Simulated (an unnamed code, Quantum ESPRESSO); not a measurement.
# Work function of Ca(111), 5 layers, one monolayer of Zn on hcp sites, part 2 of 5

How much energy does it take to lift an electron out of Ca(111), 5 layers, one monolayer of Zn on hcp sites, and how far do the settings matter?

Quantum ESPRESSO 7.5; plane-wave DFT, PBE, GBRV ultrasoft pseudopotentials; geometry and cross-check by the unnamed code with PAW datasets.

So far. Step 2 (Geometry from the unnamed code): The relaxation lowers the energy by 6 meV an atom. Held were the atoms numbered 1, 2 and 3; the forces quoted are those on the free ones.

## (3) Self-consistent run

A dipole correction (tefield, dipfield, eamp = 0) lets each face keep its own vacuum level; its ramp sits in the vacuum at emaxpos, and symmetry is switched off.

Level of this step: plane-wave DFT, PBE, GBRV ultrasoft pseudopotentials (Quantum ESPRESSO 7.5).

The input, scf.in:

```
&control
  prefix = 'scf'
  outdir = './out'
  pseudo_dir = './pseudo'
  calculation = 'scf'
  tprnfor = .true.
  tefield = .true.
  dipfield = .true.
/
&system
  ibrav = 0
  nat = 6
  ntyp = 2
  ecutwfc = 40
  ecutrho = 200
  occupations = 'smearing'
  smearing = 'mv'
  degauss = 0.02
  edir = 3
  emaxpos = 0.97
  eopreg = 0.04
  eamp = 0.0
/
&electrons
  conv_thr = 1e-07
  mixing_beta = 0.4
  electron_maxstep = 120
  mixing_mode = 'local-TF'
/
ATOMIC_SPECIES
  Ca  40.0780  ca_pbe_v1.uspp.F.UPF
  Zn  65.3800  zn_pbe_v1.uspp.F.UPF
CELL_PARAMETERS angstrom
  3.94565583902055 0.00000000000000 0.00000000000000
  1.97282791951028 3.41703819118220 0.00000000000000
  0.00000000000000 0.00000000000000 31.88645800830000
ATOMIC_POSITIONS crystal
  Ca  0.666666666667 0.666666666667 0.260298588100
  Ca  -0.000000000000 -0.000000000000 0.361332528700
  Ca  0.333333333333 0.333333333333 0.462366469200
  Ca  0.666666666667 0.666666666667 0.561903921511
  Ca  -0.000000000000 -0.000000000000 0.661305529725
  Zn  0.666666666667 0.666666666667 0.727874384500
K_POINTS automatic
  6 6 1 0 0 0
```

Command:

```console
$ OMP_NUM_THREADS=1 mpirun -n 4 pw.x -nk 2 -in scf.in > scf.out
```

The log of the run:

```text
Program PWSCF v.7.5 starts
[citation notice left out]

     Parallel version (MPI & OpenMP), running on       4 processor cores
     Number of MPI processes:                 4
     Threads/MPI process:                     1

     MPI processes distributed on     1 nodes
[...]
Current dimensions of program PWSCF are:
     Max number of different atomic species (ntypx) = 10
     Max number of k-points (npk) =  40000
     Max angular momentum in pseudopotentials (lmaxx) =  4
     Presently no symmetry can be used with electric field

     K-points division:     npool     =       2
     R & G space division:  proc/nbgrp/npool/nimage =       2
     Subspace diagonalization in iterative solution of the eigenvalue problem:
     a serial algorithm will be used

     Parallelization info
     --------------------
     sticks:   dense  smooth     PW     G-vecs:    dense   smooth      PW
     Min         384     297     99                69276    49321    8532
     Max         385     298    100                69283    49352    8541
     Sum         769     595    199               138559    98673   17073

     Using Slab Decomposition

     bravais-lattice index     =            0
     lattice parameter (alat)  =       7.4562  a.u.
     unit-cell volume          =    2901.1616 (a.u.)^3
     number of atoms/cell      =            6
     number of atomic types    =            2
     number of electrons       =        70.00
     number of Kohn-Sham states=           42
     kinetic-energy cutoff     =      40.0000  Ry
     charge density cutoff     =     200.0000  Ry
     scf convergence threshold =      1.0E-07
     mixing beta               =       0.4000
     number of iterations used =            8  local-TF  mixing
     Exchange-correlation= SLA  PW   PBE  PBE
                           (   1   4   3   4   0   0   0)

     celldm(1)=   7.456209  celldm(2)=   0.000000  celldm(3)=   0.000000
     celldm(4)=   0.000000  celldm(5)=   0.000000  celldm(6)=   0.000000

     crystal axes: (cart. coord. in units of alat)
               a(1) = (   1.000000   0.000000   0.000000 )
               a(2) = (   0.500000   0.866025   0.000000 )
               a(3) = (   0.000000   0.000000   8.081409 )

     reciprocal axes: (cart. coord. in units 2 pi/alat)
               b(1) = (  1.000000 -0.577350  0.000000 )
               b(2) = (  0.000000  1.154701  0.000000 )
               b(3) = (  0.000000  0.000000  0.123741 )

     PseudoPot. # 1 for Ca read from file:
     ./pseudo/ca_pbe_v1.uspp.F.UPF
     Pseudo is Ultrasoft + core correction, Zval = 10.0
     Generated by new atomic code, or converted to UPF format
     Using radial grid of  845 points,  6 beta functions with:
                l(1) =   0
                l(2) =   0
                l(3) =   1
                l(4) =   1
                l(5) =   2
                l(6) =   2
     Q(r) pseudized with  8 coefficients,  rinner =    1.500   1.500   1.500
                                                       1.500   1.500

     PseudoPot. # 2 for Zn read from file:
     ./pseudo/zn_pbe_v1.uspp.F.UPF
     Pseudo is Ultrasoft, Zval = 20.0
     Generated by new atomic code, or converted to UPF format
     Using radial grid of  943 points,  6 beta functions with:
                l(1) =   0
                l(2) =   0
                l(3) =   1
                l(4) =   1
                l(5) =   2
                l(6) =   2
     Q(r) pseudized with  8 coefficients,  rinner =    1.100   1.100   1.100
                                                       1.100   1.100

     atomic species   valence    mass     pseudopotential
     Ca               10.00    40.07800     Ca( 1.00)
     Zn               20.00    65.38000     Zn( 1.00)

     No symmetry found

   Cartesian axes

     site n.     atom                  positions (alat units)
         1        Ca     tau(   1) = (   1.0000000   0.5773503   2.1035793  )
         2        Ca     tau(   2) = (   0.0000000   0.0000000   2.9200759  )
         3        Ca     tau(   3) = (   0.5000000   0.2886751   3.7365725  )
         4        Ca     tau(   4) = (   1.0000000   0.5773503   4.5409753  )
         5        Ca     tau(   5) = (   0.0000000   0.0000000   5.3442804  )
         6        Zn     tau(   6) = (   1.0000000   0.5773503   5.8822505  )

     number of k points=    20  Marzari-Vanderbilt smearing, width (Ry)=  0.0200
                       cart. coord. in units 2pi/alat
        k(    1) = (   0.0000000   0.0000000   0.0000000), wk =   0.0555556
        k(    2) = (   0.0000000   0.1924501   0.0000000), wk =   0.1111111
        k(    3) = (   0.0000000   0.3849002   0.0000000), wk =   0.1111111
        k(    4) = (   0.0000000  -0.5773503   0.0000000), wk =   0.0555556
        k(    5) = (   0.1666667  -0.0962250   0.0000000), wk =   0.1111111
        k(    6) = (   0.1666667   0.0962250   0.0000000), wk =   0.1111111
        k(    7) = (   0.1666667   0.2886751   0.0000000), wk =   0.1111111
        k(    8) = (   0.1666667  -0.6735753   0.0000000), wk =   0.1111111
        k(    9) = (   0.1666667  -0.4811252   0.0000000), wk =   0.1111111
        k(   10) = (   0.1666667  -0.2886751   0.0000000), wk =   0.1111111
[...]
k(   20) = (  -0.5000000  -0.2886751   0.0000000), wk =   0.0555556

     Dense  grid:   138559 G-vectors     FFT dimensions: (  36,  36, 288)

     Smooth grid:    98673 G-vectors     FFT dimensions: (  30,  30, 243)

     Initial potential from superposition of free atoms

     starting charge      69.9726, renormalised to      70.0000

     negative rho (up, down):  4.438E-04 0.000E+00

     Adding external electric field

     Computed dipole along edir(3) :
        Dipole               -0.1236 Ry au,         -0.3142 Debye
        Dipole field         -0.0005 Ry au,

        Potential amp.        0.0619 Ry
        Total length         57.8464 bohr

     Starting wfcs are   63 randomized atomic wfcs

     Self-consistent Calculation

     iteration #  1     ecut=    40.00 Ry     beta= 0.40
     Davidson diagonalization with overlap
     ethr =  1.00E-02,  avg # of iterations =  3.0

     negative rho (up, down):  8.777E-06 0.000E+00

     Adding external electric field

     Computed dipole along edir(3) :
        Dipole               -0.1257 Ry au,         -0.3194 Debye
[...]
estimated scf accuracy    <       0.00002289 Ry

     iteration # 16     ecut=    40.00 Ry     beta= 0.40
[...]
negative rho (up, down):  1.911E-04 0.000E+00

[...]
Dipole               -0.0819 Ry au,         -0.2082 Debye
[...]
total energy              =    -836.10016182 Ry
     estimated scf accuracy    <       0.00002577 Ry

     iteration # 17     ecut=    40.00 Ry     beta= 0.40
[...]
negative rho (up, down):  2.241E-04 0.000E+00

[...]
Dipole               -0.0824 Ry au,         -0.2093 Debye
[...]
total energy              =    -836.10016380 Ry
     estimated scf accuracy    <       0.00003190 Ry

     iteration # 18     ecut=    40.00 Ry     beta= 0.40
[...]
negative rho (up, down):  2.817E-04 0.000E+00

[...]
Dipole               -0.0819 Ry au,         -0.2083 Debye
[...]
total energy              =    -836.10016408 Ry
     estimated scf accuracy    <       0.00000055 Ry

     iteration # 19     ecut=    40.00 Ry     beta= 0.40
[...]
negative rho (up, down):  2.889E-04 0.000E+00

[...]
Dipole               -0.0820 Ry au,         -0.2084 Debye
[...]
total energy              =    -836.10016414 Ry
     estimated scf accuracy    <       0.00000014 Ry

     iteration # 20     ecut=    40.00 Ry     beta= 0.40
[...]
negative rho (up, down):  3.054E-04 0.000E+00

[...]
Dipole               -0.0818 Ry au,         -0.2080 Debye
[...]
total energy              =    -836.10016409 Ry
     estimated scf accuracy    <       0.00000060 Ry

     iteration # 21     ecut=    40.00 Ry     beta= 0.40
[...]
negative rho (up, down):  3.074E-04 0.000E+00

[...]
Dipole               -0.0819 Ry au,         -0.2082 Debye
[...]
total energy              =    -836.10016409 Ry
     estimated scf accuracy    <       0.00000116 Ry

     iteration # 22     ecut=    40.00 Ry     beta= 0.40
[...]
negative rho (up, down):  3.066E-04 0.000E+00

[...]
Dipole               -0.0819 Ry au,         -0.2080 Debye
[...]
total energy              =    -836.10016411 Ry
     estimated scf accuracy    <       0.00000016 Ry

     iteration # 23     ecut=    40.00 Ry     beta= 0.40
[...]
negative rho (up, down):  3.076E-04 0.000E+00

[...]
Dipole               -0.0823 Ry au,         -0.2091 Debye
[...]
End of self-consistent calculation

          k = 0.0000 0.0000 0.0000 ( 12415 PWs)   bands (ev):

  -124.7777 -78.9595 -78.9254 -78.9254 -41.0551 -40.6614 -40.6396 -40.6327
   -40.4019 -22.0850 -21.9537 -21.9537 -21.6780 -21.6382 -21.5930 -21.5930
   -21.5848 -21.5741 -21.5741 -21.5643 -21.5643 -21.4160 -21.3415 -21.3415
    -5.7276  -5.6749  -5.6749  -5.6537  -5.6537  -3.6776  -2.4011  -1.9663
    -1.2703  -0.4664   0.2812   1.4606   1.9969   2.4835   3.0027   3.4539
     3.5372   3.5373

          k = 0.0000 0.1925 0.0000 ( 12467 PWs)   bands (ev):

  -124.7777 -78.9595 -78.9255 -78.9254 -41.0532 -40.6594 -40.6373 -40.6311
   -40.3998 -22.0817 -21.9771 -21.9593 -21.6706 -21.6383 -21.6167 -21.6007
   -21.5991 -21.5870 -21.5805 -21.5803 -21.5690 -21.4133 -21.3661 -21.3475
    -5.7164  -5.6844  -5.6743  -5.6599  -5.6388  -3.3388  -2.0011  -1.5813
    -0.9043  -0.1153   0.6438   1.5677   2.1007   2.5264   2.9218   3.0855
     3.1413   3.2648

          k = 0.0000 0.3849 0.0000 ( 12413 PWs)   bands (ev):

  -124.7777 -78.9595 -78.9255 -78.9255 -41.0493 -40.6553 -40.6326 -40.6281
   -40.3958 -22.0750 -22.0234 -21.9706 -21.6700 -21.6606 -21.6489 -21.6360
   -21.6115 -21.6111 -21.5930 -21.5875 -21.5787 -21.4153 -21.4071 -21.3593
    -5.7100  -5.7017  -5.6771  -5.6611  -5.6043  -2.4023  -0.8977  -0.5368
     0.0517   0.7365   1.4188   1.7179   1.9394   2.0813   2.2479   2.2975
     2.4726   2.5299

          k = 0.0000-0.5774 0.0000 ( 12320 PWs)   bands (ev):

  -124.7777 -78.9595 -78.9256 -78.9255 -41.0474 -40.6533 -40.6300 -40.6268
   -40.3938 -22.0717 -22.0464 -21.9762 -21.6908 -21.6768 -21.6696 -21.6302
   -21.6171 -21.6138 -21.5991 -21.5933 -21.5837 -21.4383 -21.4052 -21.3652
    -5.7160  -5.7085  -5.6790  -5.6556  -5.5864  -1.5372   0.3915   0.4811
     0.6044   0.7875   0.9296   1.3354   1.5508   1.8058   1.9917   2.0444
     2.1216   2.4402

          k = 0.1667-0.0962 0.0000 ( 12467 PWs)   bands (ev):

  -124.7777 -78.9595 -78.9255 -78.9254 -41.0532 -40.6594 -40.6373 -40.6311
   -40.3998 -22.0817 -21.9771 -21.9593 -21.6706 -21.6383 -21.6167 -21.6007
   -21.5991 -21.5870 -21.5805 -21.5803 -21.5690 -21.4133 -21.3661 -21.3475
    -5.7164  -5.6844  -5.6743  -5.6599  -5.6388  -3.3388  -2.0011  -1.5813
    -0.9043  -0.1153   0.6438   1.5677   2.1007   2.5264   2.9218   3.0855
     3.1413   3.2647

          k = 0.1667 0.0962 0.0000 ( 12467 PWs)   bands (ev):

  -124.7777 -78.9595 -78.9255 -78.9254 -41.0532 -40.6594 -40.6373 -40.6311
   -40.3998 -22.0817 -21.9771 -21.9593 -21.6706 -21.6383 -21.6167 -21.6007
   -21.5991 -21.5870 -21.5805 -21.5803 -21.5690 -21.4133 -21.3661 -21.3475
    -5.7164  -5.6844  -5.6743  -5.6599  -5.6388  -3.3388  -2.0011  -1.5813
    -0.9043  -0.1153   0.6438   1.5677   2.1007   2.5264   2.9218   3.0855
     3.1413   3.2648

[...]
the Fermi energy is     1.4685 ev

!    total energy              =    -836.10016410 Ry
     estimated scf accuracy    <          2.6E-09 Ry
     smearing contrib. (-TS)   =      -0.00612115 Ry
     internal energy E=F+TS    =    -836.09404295 Ry

     The total energy is F=E-TS. E is the sum of the following terms:
     one-electron contribution =   -3034.90026698 Ry
     hartree contribution      =    1511.07500043 Ry
     xc contribution           =    -100.90419613 Ry
     ewald contribution        =     788.63539043 Ry
     electric field correction =       0.00002930 Ry

     convergence has been achieved in  23 iterations

     negative rho (up, down):  3.076E-04 0.000E+00

     Forces acting on atoms (cartesian axes, Ry/au):

     atom    1 type  1   force =     0.00000008   -0.00000006    0.00324945
     atom    2 type  1   force =    -0.00000038   -0.00000017   -0.00130365
     atom    3 type  1   force =     0.00000074    0.00000011   -0.00199059
     atom    4 type  1   force =     0.00000037   -0.00000052   -0.00001138
     atom    5 type  1   force =    -0.00000060   -0.00000028    0.00047842
     atom    6 type  2   force =    -0.00000021    0.00000090   -0.00042225

     Total force =     0.004078     Total SCF correction =     0.000204

[...]
=------------------------------------------------------------------------------=
   JOB DONE.
=------------------------------------------------------------------------------=
[key lines of the parts left out:]
Dipole field         -0.0004 Ry au,
```

Hardware: 4 MPI ranks of Arm Neoverse V1, shared host.

Read from the output:

| Property | Result |
| --- | --- |
| free energy | -11375.7223 eV |
| Fermi energy | 1.468 eV |
| dipole along the normal | -0.04353 e·Å |

The run needed 23 iterations to bring the estimated error under 1e-07 Ry; the largest force on any atom, held or free, is 0.08 eV/Å.

## (4) Electrostatic potential

The vacuum level is read from the electrostatic potential (plot_num = 11), averaged over planes.

The input, pot.in:

```
&inputpp
  prefix = 'scf'
  outdir = './out'
  filplot = 'pot.dat'
  plot_num = 11
/
```

Command:

```console
$ OMP_NUM_THREADS=1 mpirun -n 4 pp.x -in pot.in > pot.out
```

The log of the run:

```text
[banner, memory and clock lines left out]
Program POST-PROC v.7.5 starts

          URL

     ./out/scf.save/

     IMPORTANT: XC functional enforced from input :
     Exchange-correlation= PBE
                           (   1   4   3   4   0   0   0)
     Any further DFT definition will be discarded
     Please, verify this is what you really want

     negative rho (up, down):  3.076E-04 0.000E+00

     Adding external electric field

     Computed dipole along edir(3) :
        Dipole               -0.0823 Ry au,         -0.2091 Debye
        Dipole field         -0.0004 Ry au,

        Potential amp.        0.0412 Ry
        Total length         57.8464 bohr

     Calling punch_plot, plot_num =  11

     Adding external electric field

     Computed dipole along edir(3) :
        Dipole               -0.0823 Ry au,         -0.2091 Debye
        Dipole field         -0.0004 Ry au,

        Potential amp.        0.0412 Ry
        Total length         57.8464 bohr

     Writing data to file  pot.dat
     Message from routine chdens:
     namelist plot not found or invalid, exiting
```

Hardware: 4 MPI ranks.

Numbers from this step:

| Item | Value |
| --- | --- |
| work function of the upper face | 3.550 eV |
| slope of the potential above | 1.76e-4 eV/Å |
| upper vacuum line continued to the top atoms, over the Fermi level | 3.549 eV |
| work function of the lower face | 2.965 eV |
| slope of the potential below | -0.001791 eV/Å |
| lower vacuum line continued to the bottom atoms, over the Fermi level | 2.955 eV |

The potential energy, planar mean oscillates, so the rows of the table below give means over windows of 3.16 Å about each position, cut where the curve ends. Its maxima inside the range that stand out by 2 % of the span (Å: eV): 10.0: 1.62, 13.2: 1.69, 16.4: 1.57, 19.5: 1.55, 22.3: -0.329, 30.9: 3.55. Its minima: 8.3: -11.6, 11.5: -11.4, 14.7: -11.4, 17.9: -11.4, 21.0: -11.2, 23.3: -5.20.

Electrostatic potential energy of an electron, with the sawtooth; zero at the Fermi level. Table of potential energy, planar mean by z; means over each step:

| z (Å) | potential energy, planar mean (eV) |
| --- | --- |
| 1.58 | 2.97 |
| 4.74 | 2.84 |
| 7.90 | -3.53 |
| 11.06 | -3.36 |
| 14.22 | -3.32 |
| 17.38 | -3.37 |
| 20.54 | -3.33 |
| 23.70 | -0.495 |
| 26.86 | 3.53 |
| 30.02 | 3.52 |

Electrostatic potential energy in the ca plane at fractional y = 0.667, with atoms of Ca and Zn within 0.2 Å of it. With pseudopotentials it is smooth inside the atoms' cores, unlike the true potential.

Ten even steps from '0' (-46 eV) to '9' (4 eV), each cell a mean:
```
99999999877788999999999888899999999999999999
99999998731157999999998732479999999999999999
99999998500016899999998400158999999999999999
99999998500016899999998400058999999999999999
99999998730147899999998631479999999999999999
99999999876678999999999887899999999999999999
88889999988899999988899999999999999999999999
88889999999999999888889999999999999999999999
88889999999999999888889999999999999999999999
88889999998899999988899999999999999999999999
```
Columns run along c (16.0 Å, from fractional 0.44 to 0.95 of the cell; values clipped at the 3rd and 97th percentile), rows up along a (3.9 Å). Atoms in or near the plane, at fractional coordinates: Ca at (0.56, 0.67), Zn at (0.73, 0.67).

The vacuum is flat to 1.8 meV/Å, so its level is well defined. Inside the slab the curve depends on the local part of the pseudopotentials; only the vacuum level has a meaning of its own.

## (5) Macroscopic average

A running mean over one period damps the atomic wiggles and leaves the mean of this pseudopotential's potential.

The input, avg.in:

```
1
pot.dat
1.0
396
3
6.0879690881
```

Command:

```console
$ OMP_NUM_THREADS=1 average.x < avg.in > avg.out
```

The log of the run:

```text
[banner, memory and clock lines left out]
Program AVERAGE v.7.5 starts

          URL

     Reading header from file  pot.dat
     Reading data from file  pot.dat
     Output written to file avg.dat

[...]
```

Read from the output:

- average.x's running mean inside the slab, on the run's own zero: -1.790 eV
- mean potential by an exact Fourier window inside the slab, on the run's own zero: -1.790 eV

The potential energy (planar mean) oscillates, so the rows of the table below give means over windows of 3.18 Å about each position, cut where the curve ends. Its maxima inside the range that stand out by 2 % of the span (Å: eV): 9.9: 1.64, 13.1: 1.69, 16.3: 1.58, 19.5: 1.55, 22.3: -0.332, 30.8: 3.55. Its minima: 8.3: -11.6, 11.5: -11.4, 14.7: -11.4, 18.0: -11.4, 21.1: -11.2, 23.2: -5.24.

Electrostatic potential energy of an electron, with the sawtooth; zero at the Fermi level; window 3.2216 Å. Table of potential energy by z; means over each step:

| z (Å) | planar mean (eV) | running mean (eV) |
| --- | --- | --- |
| 1.59 | 2.97 | 3.02 |
| 4.77 | 2.83 | 2.57 |
| 7.95 | -3.52 | -2.71 |
| 11.13 | -3.34 | -3.28 |
| 14.31 | -3.31 | -3.28 |
| 17.49 | -3.35 | -3.36 |
| 20.67 | -3.34 | -3.77 |
| 23.85 | -0.299 | -0.447 |
| 27.03 | 3.54 | 3.48 |
| 30.21 | 3.50 | 3.45 |

Where the running mean is not flat inside, average.x's window, rounded to the grid, doesn't match the spacings there.

(Part 2 of 5 ends here.)

[Logs are printed without paths, hosts, clocks, repeated set-up lines and the standing remarks that a program may print on its own settings, such as how far it seeks lower states.]

[Hosts, paths, dates, database ids (printed as entryN), source tags and the programs' standing remarks are cut or masked in the printed files.]

[Maps of the electrostatic potential energy from the unnamed code leave out the sawtooth potential of an applied field or a dipole correction, so their vacuum need not be flat; planar profiles and work functions include it.]
